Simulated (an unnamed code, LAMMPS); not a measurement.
# Li+ TFSI- in diglyme and gamma-butyrolactone at 350 K (98 atoms) in motion, part 2 of 3

Wanted: a short trajectory of Li+ TFSI- in diglyme and gamma-butyrolactone at 350 K (98 atoms) with its pair distributions.

unnamed code; Kohn-Sham DFT, PBE+D3(BJ), PAW (set soft_2), plane waves.

The cell: 26 C, 16 O, 46 H, 1 N, 2 S, 6 F and 1 Li. The network of contacts between molecules at the start is that of the classical potential that made the cell. The density was typed from a rule of thumb and may lie off the real one at this temperature. The Brillouin zone is sampled at Γ only, in a cell whose shortest periodic width is 10 Å.

So far. Step 3 (Single point at the start): Neighbours are counted within 1.34 Å (H-C), 1.85 Å (C-C), 1.73 Å (C-O), 1.62 Å (C-F), 2.21 Å (C-S), 1.88 Å (O-S), 2.48 Å (O-Li), 1.98 Å (S-N).

## (4) Dynamics at 350 K

A Nosé–Hoover thermostat steers the temperature while disturbing the dynamics little. The time step is 0.5 fs, short enough for the stretching of bonds to hydrogen.

File input.yaml:

```yaml
crystal:
  lattice:
    - [10.34062, 0.0, 0.0]
    - [0.0, 10.34062, 0.0]
    - [0.0, 0.0, 10.34062]
  atoms:
    [... the 98 atom lines of step 3 ...]
kpoints:
  mp_grid: { grid: [1, 1, 1] }
hamiltonian:
  xc: pbe
  dispersion: d3bj
scf:
  occupations: { method: gaussian, width: 0.05 }
output:
  forces: true
  stress: true
md:
  timestep: 0.5
  n_steps: 610
  ensemble: nvt_nose_hoover
  temperature: 350
  initial_velocities: maxwell_boltzmann
  seed: 5611
```

The run is started by

```bash
dft run input.yaml --threads 4 --pin off --max-ram 8192MiB --backend cpu --events-out ev --progress --plain --runs-dir out
```

Numbers of over 12 decimals in the logs are rounded to 6 here.

Output:

```text
Warning: md: disabling space-group detection — thermal motion breaks the input geometry's symmetry, so no spatial operation reduces the k-mesh or symmetrises the density; time reversal is kept, so that k and −k are solved as one point where they differ and the mesh holds both, and exact exchange and, on two spinor components, a DFT+U term hold to it where the run has them: [...]
Warning: output.stress: scf.convergence.dr2_threshold = 9.8e-8 eV (the default of an md: trajectory) is looser than the 9.8e-9 eV advised for a printed stress (1e-10 eV for each atom of the cell: 98). What an SCF threshold leaves in a stress goes as its square root, and in the free energy as the threshold itself, and one threshold admits the most on a small cell: [...]
[...]
Crystal: 98 atoms, lattice volume = 1105.706 Å³
Basis set: ecut = 420 eV, 21631 PW (Γ), exchange–correlation on 144×144×144 points (8 copies of the dense FFT grid, shifted against one another)
Bands: 252, of which v1, the nominal top of the filled ones, is band 154 counted from 1 (153 counted from 0)
Symmetry: 1 space group operations
k-points: 1
[...]
SCF iter   1: F=—  HF=-23571.221928 eV  |F-HF|=—  |Δ(HF+E_count)|=         —  Δρ=5.99e-3  dr2=5.14e-1  ethr=1.77e-3  ⟨swp⟩=6.0  Hψ=1109  notcnv=0  defer=79
[...]
SCF iter  10: F=-23571.084485 eV  HF=-23571.084485 eV  |F-HF|=2.93e-8  |Δ(HF+E_count)|=   4.95e-8  Δρ=2.72e-6  dr2=7.92e-8  ethr=3.18e-11  ⟨swp⟩=4.0  Hψ=690  notcnv=0
SCF 1 converged in 10 iterations: F = -23571.084485 eV  dr2 = 7.92e-8
[...]
md step     0: t =     0.00 fs  T =   350.0 K  F+E_penalty+E_count = -23571.08448494 eV  E_kin = 4.388377 eV  conserved = -23566.69610797 eV  P_inst = 1.3678 GPa  (10 SCF iters)
[... from here on, the SCF cycles and remarks between the steps are left out ...]
md step     1: t =     0.50 fs  T =   344.0 K  F+E_penalty+E_count = -23571.00878461 eV  E_kin = 4.313698 eV  conserved = -23566.69508744 eV  P_inst = 1.5900 GPa  (8 SCF iters)
md step     2: t =     1.00 fs  T =   336.0 K  F+E_penalty+E_count = -23570.90636942 eV  E_kin = 4.213197 eV  conserved = -23566.69317758 eV  P_inst = 1.8041 GPa  (8 SCF iters)
md step     3: t =     1.50 fs  T =   328.2 K  F+E_penalty+E_count = -23570.80673011 eV  E_kin = 4.115417 eV  conserved = -23566.69133064 eV  P_inst = 1.9954 GPa  (8 SCF iters)
md step     4: t =     2.00 fs  T =   322.9 K  F+E_penalty+E_count = -23570.73841405 eV  E_kin = 4.047973 eV  conserved = -23566.69048256 eV  P_inst = 2.1507 GPa  (9 SCF iters)
md step     5: t =     2.50 fs  T =   321.0 K  F+E_penalty+E_count = -23570.71504115 eV  E_kin = 4.024166 eV  conserved = -23566.69095695 eV  P_inst = 2.2615 GPa  (5 SCF iters)
md step     6: t =     3.00 fs  T =   322.1 K  F+E_penalty+E_count = -23570.73030701 eV  E_kin = 4.038157 eV  conserved = -23566.69228782 eV  P_inst = 2.3249 GPa  (4 SCF iters)
md step     7: t =     3.50 fs  T =   324.7 K  F+E_penalty+E_count = -23570.76454684 eV  E_kin = 4.071123 eV  conserved = -23566.69363463 eV  P_inst = 2.3435 GPa  (3 SCF iters)
md step     8: t =     4.00 fs  T =   327.2 K  F+E_penalty+E_count = -23570.79707051 eV  E_kin = 4.103015 eV  conserved = -23566.69435390 eV  P_inst = 2.3238 GPa  (4 SCF iters)
md step     9: t =     4.50 fs  T =   328.8 K  F+E_penalty+E_count = -23570.81598929 eV  E_kin = 4.122104 eV  conserved = -23566.69428650 eV  P_inst = 2.2745 GPa  (4 SCF iters)
md step    10: t =     5.00 fs  T =   329.2 K  F+E_penalty+E_count = -23570.82092701 eV  E_kin = 4.127708 eV  conserved = -23566.69373464 eV  P_inst = 2.2050 GPa  (8 SCF iters)
md step    11: t =     5.50 fs  T =   329.1 K  F+E_penalty+E_count = -23570.81882351 eV  E_kin = 4.126259 eV  conserved = -23566.69320813 eV  P_inst = 2.1245 GPa  (4 SCF iters)
md step    12: t =     6.00 fs  T =   329.0 K  F+E_penalty+E_count = -23570.81671326 eV  E_kin = 4.124454 eV  conserved = -23566.69304261 eV  P_inst = 2.0427 GPa  (4 SCF iters)
md step    13: t =     6.50 fs  T =   329.0 K  F+E_penalty+E_count = -23570.81690164 eV  E_kin = 4.124670 eV  conserved = -23566.69316702 eV  P_inst = 1.9682 GPa  (4 SCF iters)
md step    14: t =     7.00 fs  T =   329.1 K  F+E_penalty+E_count = -23570.81785633 eV  E_kin = 4.125741 eV  conserved = -23566.69321531 eV  P_inst = 1.9088 GPa  (4 SCF iters)
md step    15: t =     7.50 fs  T =   329.2 K  F+E_penalty+E_count = -23570.81940159 eV  E_kin = 4.127825 eV  conserved = -23566.69285344 eV  P_inst = 1.8703 GPa  (4 SCF iters)
md step    16: t =     8.00 fs  T =   329.9 K  F+E_penalty+E_count = -23570.82742593 eV  E_kin = 4.136811 eV  conserved = -23566.69208172 eV  P_inst = 1.8558 GPa  (4 SCF iters)
md step    17: t =     8.50 fs  T =   332.1 K  F+E_penalty+E_count = -23570.85362044 eV  E_kin = 4.163965 eV  conserved = -23566.69132403 eV  P_inst = 1.8657 GPa  (5 SCF iters)
md step    18: t =     9.00 fs  T =   336.5 K  F+E_penalty+E_count = -23570.90905138 eV  E_kin = 4.219718 eV  conserved = -23566.69121726 eV  P_inst = 1.8989 GPa  (4 SCF iters)
md step    19: t =     9.50 fs  T =   343.3 K  F+E_penalty+E_count = -23570.99476916 eV  E_kin = 4.304695 eV  conserved = -23566.69218429 eV  P_inst = 1.9528 GPa  (4 SCF iters)
md step    20: t =    10.00 fs  T =   351.3 K  F+E_penalty+E_count = -23571.09577837 eV  E_kin = 4.404065 eV  conserved = -23566.69405931 eV  P_inst = 2.0248 GPa  (8 SCF iters)
md step    21: t =    10.50 fs  T =   358.1 K  F+E_penalty+E_count = -23571.18378853 eV  E_kin = 4.490307 eV  conserved = -23566.69606753 eV  P_inst = 2.1109 GPa  (4 SCF iters)
md step    22: t =    11.00 fs  T =   361.7 K  F+E_penalty+E_count = -23571.22896866 eV  E_kin = 4.534581 eV  conserved = -23566.69721263 eV  P_inst = 2.2052 GPa  (4 SCF iters)
md step    23: t =    11.50 fs  T =   360.6 K  F+E_penalty+E_count = -23571.21488267 eV  E_kin = 4.521104 eV  conserved = -23566.69683694 eV  P_inst = 2.2980 GPa  (4 SCF iters)
[...]
md step   603: t =   301.50 fs  T =   332.5 K  F+E_penalty+E_count = -23570.97138136 eV  E_kin = 4.169270 eV  conserved = -23566.69172471 eV  P_inst = -0.2410 GPa  (4 SCF iters)
md step   604: t =   302.00 fs  T =   344.4 K  F+E_penalty+E_count = -23571.12165576 eV  E_kin = 4.317841 eV  conserved = -23566.69288446 eV  P_inst = -0.2149 GPa  (4 SCF iters)
md step   605: t =   302.50 fs  T =   356.1 K  F+E_penalty+E_count = -23571.27059094 eV  E_kin = 4.465234 eV  conserved = -23566.69386496 eV  P_inst = -0.2002 GPa  (4 SCF iters)
md step   606: t =   303.00 fs  T =   366.6 K  F+E_penalty+E_count = -23571.40337856 eV  E_kin = 4.596671 eV  conserved = -23566.69463100 eV  P_inst = -0.2032 GPa  (4 SCF iters)
md step   607: t =   303.50 fs  T =   374.9 K  F+E_penalty+E_count = -23571.50894524 eV  E_kin = 4.701146 eV  conserved = -23566.69510907 eV  P_inst = -0.2298 GPa  (4 SCF iters)
md step   608: t =   304.00 fs  T =   380.7 K  F+E_penalty+E_count = -23571.58121502 eV  E_kin = 4.772778 eV  conserved = -23566.69510270 eV  P_inst = -0.2850 GPa  (5 SCF iters)
md step   609: t =   304.50 fs  T =   383.9 K  F+E_penalty+E_count = -23571.62179938 eV  E_kin = 4.813320 eV  conserved = -23566.69446923 eV  P_inst = -0.3725 GPa  (4 SCF iters)
md step   610: t =   305.00 fs  T =   385.5 K  F+E_penalty+E_count = -23571.64161607 eV  E_kin = 4.833494 eV  conserved = -23566.69340699 eV  P_inst = -0.4942 GPa  (8 SCF iters)
SCF converged after 8 iterations
Free energy (F): -23571.641616 eV
[...]
Internal energy: -23571.641616 eV  (E = F + TS)
E sigma→0 (E₀):  -23571.641616 eV
Fermi energy:    1.602070 eV
[...]
--- Forces (eV/Å), atoms counted from 1 ---
  atom   1  C      1.30942581     1.17145615     0.67251190
  atom   2  O     -0.16961467    -0.29343370    -0.58195410
  atom   3  C      0.82540416     0.99809862     0.01908112
  atom   4  C      0.33160066     0.59954620    -1.14282602
  atom   5  O     -0.18701914    -0.10893626     0.42473857
  atom   6  C      0.95576110    -0.82749076     0.08448379
  atom   7  C      0.29386884    -0.35374721     1.46004115
  atom   8  O      0.40056467    -1.23773804     0.12353275
  atom   9  C     -0.90523477     0.10828840     0.01991710
  atom  10  H     -0.18968804    -0.63464257    -0.35779275
  atom  11  H     -0.60825635     0.25262327    -0.23854819
  atom  12  H     -0.45075457    -0.32723387     0.20374890
  atom  13  H     -0.13695514    -0.64505408     0.35752994
  atom  14  H      0.11851995    -0.82546557     0.51123561
[...]
atom  97  H      0.25467568    -1.53864855     0.23052885
  atom  98  Li    -0.14734990    -0.05656054     0.14380678
  max |Σ_I F_I| component: 3.05e-4 eV/Å
--- Stress (GPa, compression-positive) ---
       -0.031434      -0.789248       0.783740
       -0.789247      -1.212074      -0.215180
        0.783741      -0.215180      -1.654177
  P = ⅓ Tr σ = -0.9659 GPa (-9.659 kbar)
--- MD trajectory: 610 steps, t = 0.0 → 305.0 fs ---
  final state: T = 385.5 K   F+E_penalty+E_count = -23571.64161607 eV   E_kin = 4.833494 eV
  conserved energy: peak-to-peak 8.334e-3 eV (8.504e-5 eV/atom) over 305.0 fs
```

The job ended after 32 min (4 threads of Arm Neoverse V2, shared host; peak memory 1.3 GiB; 2 h of CPU time).

The program notes that the SCF threshold is loose for the stress and it switched symmetry off.

The trajectory, sampled:

| time (fs) | T (K) | potential (meV/atom) | conserved (meV/atom) |
| --- | --- | --- | --- |
| 0.0 | 350 | 0.0 | 0.00 |
| 20.5 | 342 | 1.2 | 0.04 |
| 40.5 | 337 | 1.9 | 0.05 |
| 61.0 | 365 | -1.5 | 0.03 |
| 81.5 | 367 | -1.7 | 0.02 |
| 101.5 | 383 | -3.8 | 0.02 |
| 122.0 | 328 | 3.1 | 0.05 |
| 142.5 | 334 | 2.1 | 0.04 |
| 162.5 | 349 | -0.1 | 0.01 |
| 183.0 | 331 | 2.1 | 0.05 |
| 203.5 | 324 | 2.6 | 0.03 |
| 223.5 | 344 | 0.0 | 0.01 |
| 244.0 | 317 | 3.5 | 0.06 |
| 264.5 | 340 | 0.5 | 0.04 |
| 284.5 | 361 | -2.3 | 0.03 |
| 305.0 | 386 | -5.7 | 0.03 |

Mean square displacement from the first frame to the last: C 0.75 Å², O 0.45 Å², H 1.8 Å², N 0.049 Å², S 0.090 Å², F 0.62 Å², Li 0.48 Å².

The mean square displacement by time lag:

| time lag (fs) | C (Å²) | F (Å²) | H (Å²) | Li (Å²) | N (Å²) | O (Å²) | S (Å²) |
| --- | --- | --- | --- | --- | --- | --- | --- |
| 0.5 | 1.9e-5 | 1.2e-5 | 2.1e-4 | 3.5e-5 | 1.3e-5 | 1.4e-5 | 8.2e-6 |
| 13.0 | 0.00865 | 0.00711 | 0.0567 | 0.0228 | 0.00679 | 0.00757 | 0.00370 |
| 19.5 | 0.0142 | 0.0144 | 0.0685 | 0.0492 | 0.0113 | 0.0141 | 0.00603 |
| 32.0 | 0.0264 | 0.0324 | 0.110 | 0.119 | 0.0175 | 0.0299 | 0.0113 |
| 44.5 | 0.0450 | 0.0539 | 0.169 | 0.202 | 0.0239 | 0.0506 | 0.0167 |
| 57.5 | 0.0674 | 0.0803 | 0.249 | 0.292 | 0.0314 | 0.0738 | 0.0217 |
| 63.5 | 0.0792 | 0.0942 | 0.287 | 0.331 | 0.0355 | 0.0852 | 0.0248 |
| 76.5 | 0.108 | 0.127 | 0.355 | 0.405 | 0.0459 | 0.111 | 0.0318 |
| 89.0 | 0.137 | 0.160 | 0.428 | 0.452 | 0.0522 | 0.137 | 0.0384 |
| 95.5 | 0.152 | 0.178 | 0.470 | 0.464 | 0.0540 | 0.151 | 0.0417 |
| 108.0 | 0.182 | 0.213 | 0.537 | 0.461 | 0.0553 | 0.180 | 0.0475 |
| 120.5 | 0.212 | 0.248 | 0.595 | 0.426 | 0.0572 | 0.208 | 0.0531 |
| 133.5 | 0.246 | 0.284 | 0.664 | 0.368 | 0.0614 | 0.237 | 0.0595 |
| 139.5 | 0.260 | 0.301 | 0.691 | 0.340 | 0.0632 | 0.250 | 0.0620 |
| 152.5 | 0.292 | 0.336 | 0.761 | 0.293 | 0.0660 | 0.277 | 0.0643 |

The drift taken off is the plain mean over atoms, not the centre of mass, so with hydrogen in the cell the heavy atoms' values at short lags are too large.

Over the second half of 305 fs the temperature averages 347 K with swings of 19 K r.m.s. The conserved energy stays within 0.085 meV/atom, peak to peak. From first frame to last H has the largest mean square displacement, 1.8 Å² at the end; the farthest move is 3.95 Å. The count of bonds goes from 98 in the first frame to 99 in the last, by one set of cutoffs: 0 pairs passed out of them and 1 came within. The run spans 0.30 ps, too short for its means to be equilibrium values.

## (5) Local order late in the run

The g(r) is a mean over the second half; what follows it is taken at the last frame.

Bonds before and after, by the cutoffs listed below:

| pair | bonds before | bonds after | mean before (Å) | mean after (Å) | spread before (Å) | spread after (Å) |
| --- | --- | --- | --- | --- | --- | --- |
| H-C | 46 | 46 | 1.103 | 1.097 | 0.027 | 0.030 |
| C-C | 13 | 13 | 1.513 | 1.548 | 0.031 | 0.039 |
| C-O | 21 | 21 | 1.393 | 1.402 | 0.076 | 0.078 |
| C-F | 6 | 6 | 1.369 | 1.356 | 0.038 | 0.032 |
| C-S | 2 | 2 | 1.827 | 1.938 | 0.002 | 0.034 |
| O-S | 4 | 4 | 1.451 | 1.457 | 0.020 | 0.025 |
| O-Li | 4 | 5 | 1.915 | 2.144 | 0.083 | 0.145 |
| S-N | 2 | 2 | 1.556 | 1.599 | 0.026 | 0.029 |

Density 1.22 g/cm³, 11.28 Å³ an atom.

Mean of 14 frames. g(r), total and by pair (bins of 0.2 Å):

| r (Å) | total | H-H | H-C | H-O | H-F | H-S | H-Li |
| --- | --- | --- | --- | --- | --- | --- | --- |
| 1.00 | 1.66 | 0.00 | 6.65 | 0.00 | 0.00 | 0.00 | 0.00 |
| 1.20 | 2.02 | 0.00 | 7.30 | 0.00 | 0.00 | 0.00 | 0.00 |
| 1.40 | 1.37 | 0.00 | 0.00 | 0.00 | 0.00 | 0.00 | 0.00 |
| 1.60 | 0.56 | 0.34 | 0.00 | 0.00 | 0.00 | 0.00 | 0.00 |
| 1.80 | 0.78 | 3.32 | 0.00 | 0.04 | 0.00 | 0.00 | 0.00 |
| 2.00 | 0.75 | 0.30 | 0.53 | 3.06 | 0.00 | 0.00 | 0.00 |
| 2.20 | 1.37 | 0.57 | 2.83 | 2.00 | 0.25 | 0.00 | 0.00 |
| 2.40 | 1.07 | 1.47 | 0.41 | 0.63 | 0.97 | 0.00 | 0.00 |
| 2.60 | 0.84 | 1.29 | 0.67 | 0.83 | 0.96 | 0.00 | 0.19 |
| 2.80 | 0.81 | 1.12 | 0.75 | 1.19 | 0.78 | 0.00 | 0.86 |
| 3.00 | 0.86 | 1.11 | 0.79 | 1.11 | 0.72 | 0.38 | 2.39 |
| 3.20 | 0.91 | 0.84 | 1.15 | 1.17 | 0.74 | 0.20 | 2.08 |
| 3.40 | 0.87 | 0.82 | 1.03 | 0.93 | 0.76 | 0.96 | 1.88 |
| 3.60 | 0.83 | 0.96 | 0.75 | 0.73 | 0.70 | 0.82 | 1.27 |
| 3.80 | 0.90 | 0.95 | 0.94 | 0.80 | 0.78 | 0.90 | 1.75 |
| 4.00 | 0.99 | 1.10 | 1.03 | 0.78 | 1.07 | 0.81 | 1.15 |
| 4.20 | 1.00 | 1.06 | 0.97 | 0.90 | 0.78 | 0.91 | 1.28 |
| 4.40 | 1.04 | 1.03 | 1.00 | 0.98 | 1.10 | 1.15 | 0.78 |
| 4.60 | 0.99 | 1.00 | 0.98 | 1.10 | 1.14 | 1.16 | 0.42 |
| 4.80 | 1.02 | 1.02 | 0.93 | 1.00 | 1.15 | 1.21 | 0.47 |
| 5.00 | 1.06 | 0.98 | 1.08 | 1.08 | 1.01 | 0.99 | 0.36 |

Bonds by pair of elements; cutoffs follow the first minimum of g(r), held within bounds set by covalent radii, and pairs that aren't listed don't count as bonded:

| pair A-B | cutoff (Å) | bonds | mean length (Å) | spread (Å) | shortest (Å) | B about A | A about B |
| --- | --- | --- | --- | --- | --- | --- | --- |
| H-C | 1.34 | 46 | 1.10 | 0.03 | 1.03 | 1 | 1.77 |
| C-C | 1.85 | 13 | 1.55 | 0.039 | 1.46 | 1 | 1 |
| C-O | 1.73 | 21 | 1.40 | 0.078 | 1.21 | 0.808 | 1.31 |
| C-F | 1.62 | 6 | 1.36 | 0.032 | 1.31 | 0.231 | 1 |
| C-S | 2.21 | 2 | 1.94 | 0.034 | 1.90 | 0.077 | 1 |
| O-S | 1.93 | 4 | 1.46 | 0.025 | 1.43 | 0.25 | 2 |
| O-Li | 2.58 | 5 | 2.14 | 0.145 | 1.97 | 0.312 | 5 |
| S-N | 2.08 | 2 | 1.60 | 0.029 | 1.57 | 1 | 2 |

How many atoms have how many bonded neighbours:

| element | mean | 1 | 2 | 3 | 4 | 5 |
| --- | --- | --- | --- | --- | --- | --- |
| C | 3.88 | 0 | 0 | 3 | 23 | 0 |
| F | 1 | 6 | 0 | 0 | 0 | 0 |
| H | 1 | 46 | 0 | 0 | 0 | 0 |
| Li | 5 | 0 | 0 | 0 | 0 | 1 |
| N | 2 | 0 | 1 | 0 | 0 | 0 |
| O | 1.88 | 5 | 8 | 3 | 0 | 0 |
| S | 4 | 0 | 0 | 0 | 2 | 0 |

Bond angles, per cent of each kind in bins of 5°:

| angle (°) | C-C-H | H-C-O | H-C-H | C-C-O | O-Li-O |
| --- | --- | --- | --- | --- | --- |
| 75–80 | 0.0 | 0.0 | 0.0 | 0.0 | 20.0 |
| 80–85 | 0.0 | 0.0 | 0.0 | 0.0 | 0.0 |
| 85–90 | 0.0 | 0.0 | 0.0 | 0.0 | 10.0 |
| 90–95 | 0.0 | 0.0 | 0.0 | 0.0 | 10.0 |
| 95–100 | 0.0 | 2.9 | 6.9 | 0.0 | 20.0 |
| 100–105 | 10.9 | 20.6 | 13.8 | 11.8 | 0.0 |
| 105–110 | 28.3 | 29.4 | 51.7 | 47.1 | 10.0 |
| 110–115 | 39.1 | 35.3 | 24.1 | 23.5 | 10.0 |
| 115–120 | 15.2 | 11.8 | 3.5 | 0.0 | 0.0 |
| 120–125 | 6.5 | 0.0 | 0.0 | 0.0 | 0.0 |
| 125–130 | 0.0 | 0.0 | 0.0 | 5.9 | 0.0 |
| 130–135 | 0.0 | 0.0 | 0.0 | 11.8 | 0.0 |
| 135–140 | 0.0 | 0.0 | 0.0 | 0.0 | 0.0 |
| 140–145 | 0.0 | 0.0 | 0.0 | 0.0 | 10.0 |
| 145–150 | 0.0 | 0.0 | 0.0 | 0.0 | 0.0 |
| 150–155 | 0.0 | 0.0 | 0.0 | 0.0 | 0.0 |
| 155–160 | 0.0 | 0.0 | 0.0 | 0.0 | 0.0 |
| 160–165 | 0.0 | 0.0 | 0.0 | 0.0 | 10.0 |

Bond angles (no mean is given where the spread exceeds 20°):

| angle | count | mean (°) | spread (°) |
| --- | --- | --- | --- |
| C-C-H | 46 | 112 | 5.2 |
| H-C-O | 34 | 109 | 4.8 |
| H-C-H | 29 | 107 | 4.6 |
| C-C-O | 17 | 112 | 8.9 |
| O-Li-O | 10 | - | - |

Bond length by coordination (bonds to H left out):

| element | coordination | atoms | mean bond length (Å) |
| --- | --- | --- | --- |
| C | 3 | 3 | 1.40 |
| C | 4 | 23 | 1.50 |
| O | 1 | 5 | 1.36 |
| O | 2 | 8 | 1.5 |
| O | 3 | 3 | 1.69 |

Rings of the network by King's shortest-path rule, up to 12 atoms, one path for each pair of neighbours; H, halogens, alkali and alkaline-earth atoms are left out, and the last column divides by all other atoms, bonded or not:

| ring size (atoms) | rings | per network atom |
| --- | --- | --- |
| 5 | 3 | 0.067 |

For some of the pairs, g(r) has its first main peak near 1.8 Å (H-H), 1.1 Å (H-C) and 2.1 Å (H-O). With the cutoffs above, 88 % of C atoms have 4, all F atoms have 1, all H atoms have 1 and all Li atoms have 5 bonded neighbours. The C-C-H angle averages 112° with a spread of 5°. All rings counted have 5 atoms.

(Part 2 of 3 ends here.)

[Logs are printed without paths, hosts, clocks, repeated set-up lines and the standing remarks that a program may print on its own settings, such as how far it seeks lower states.]

[Hosts, paths, dates, database ids (printed as entryN), source tags and the programs' standing remarks are cut or masked in the printed files.]
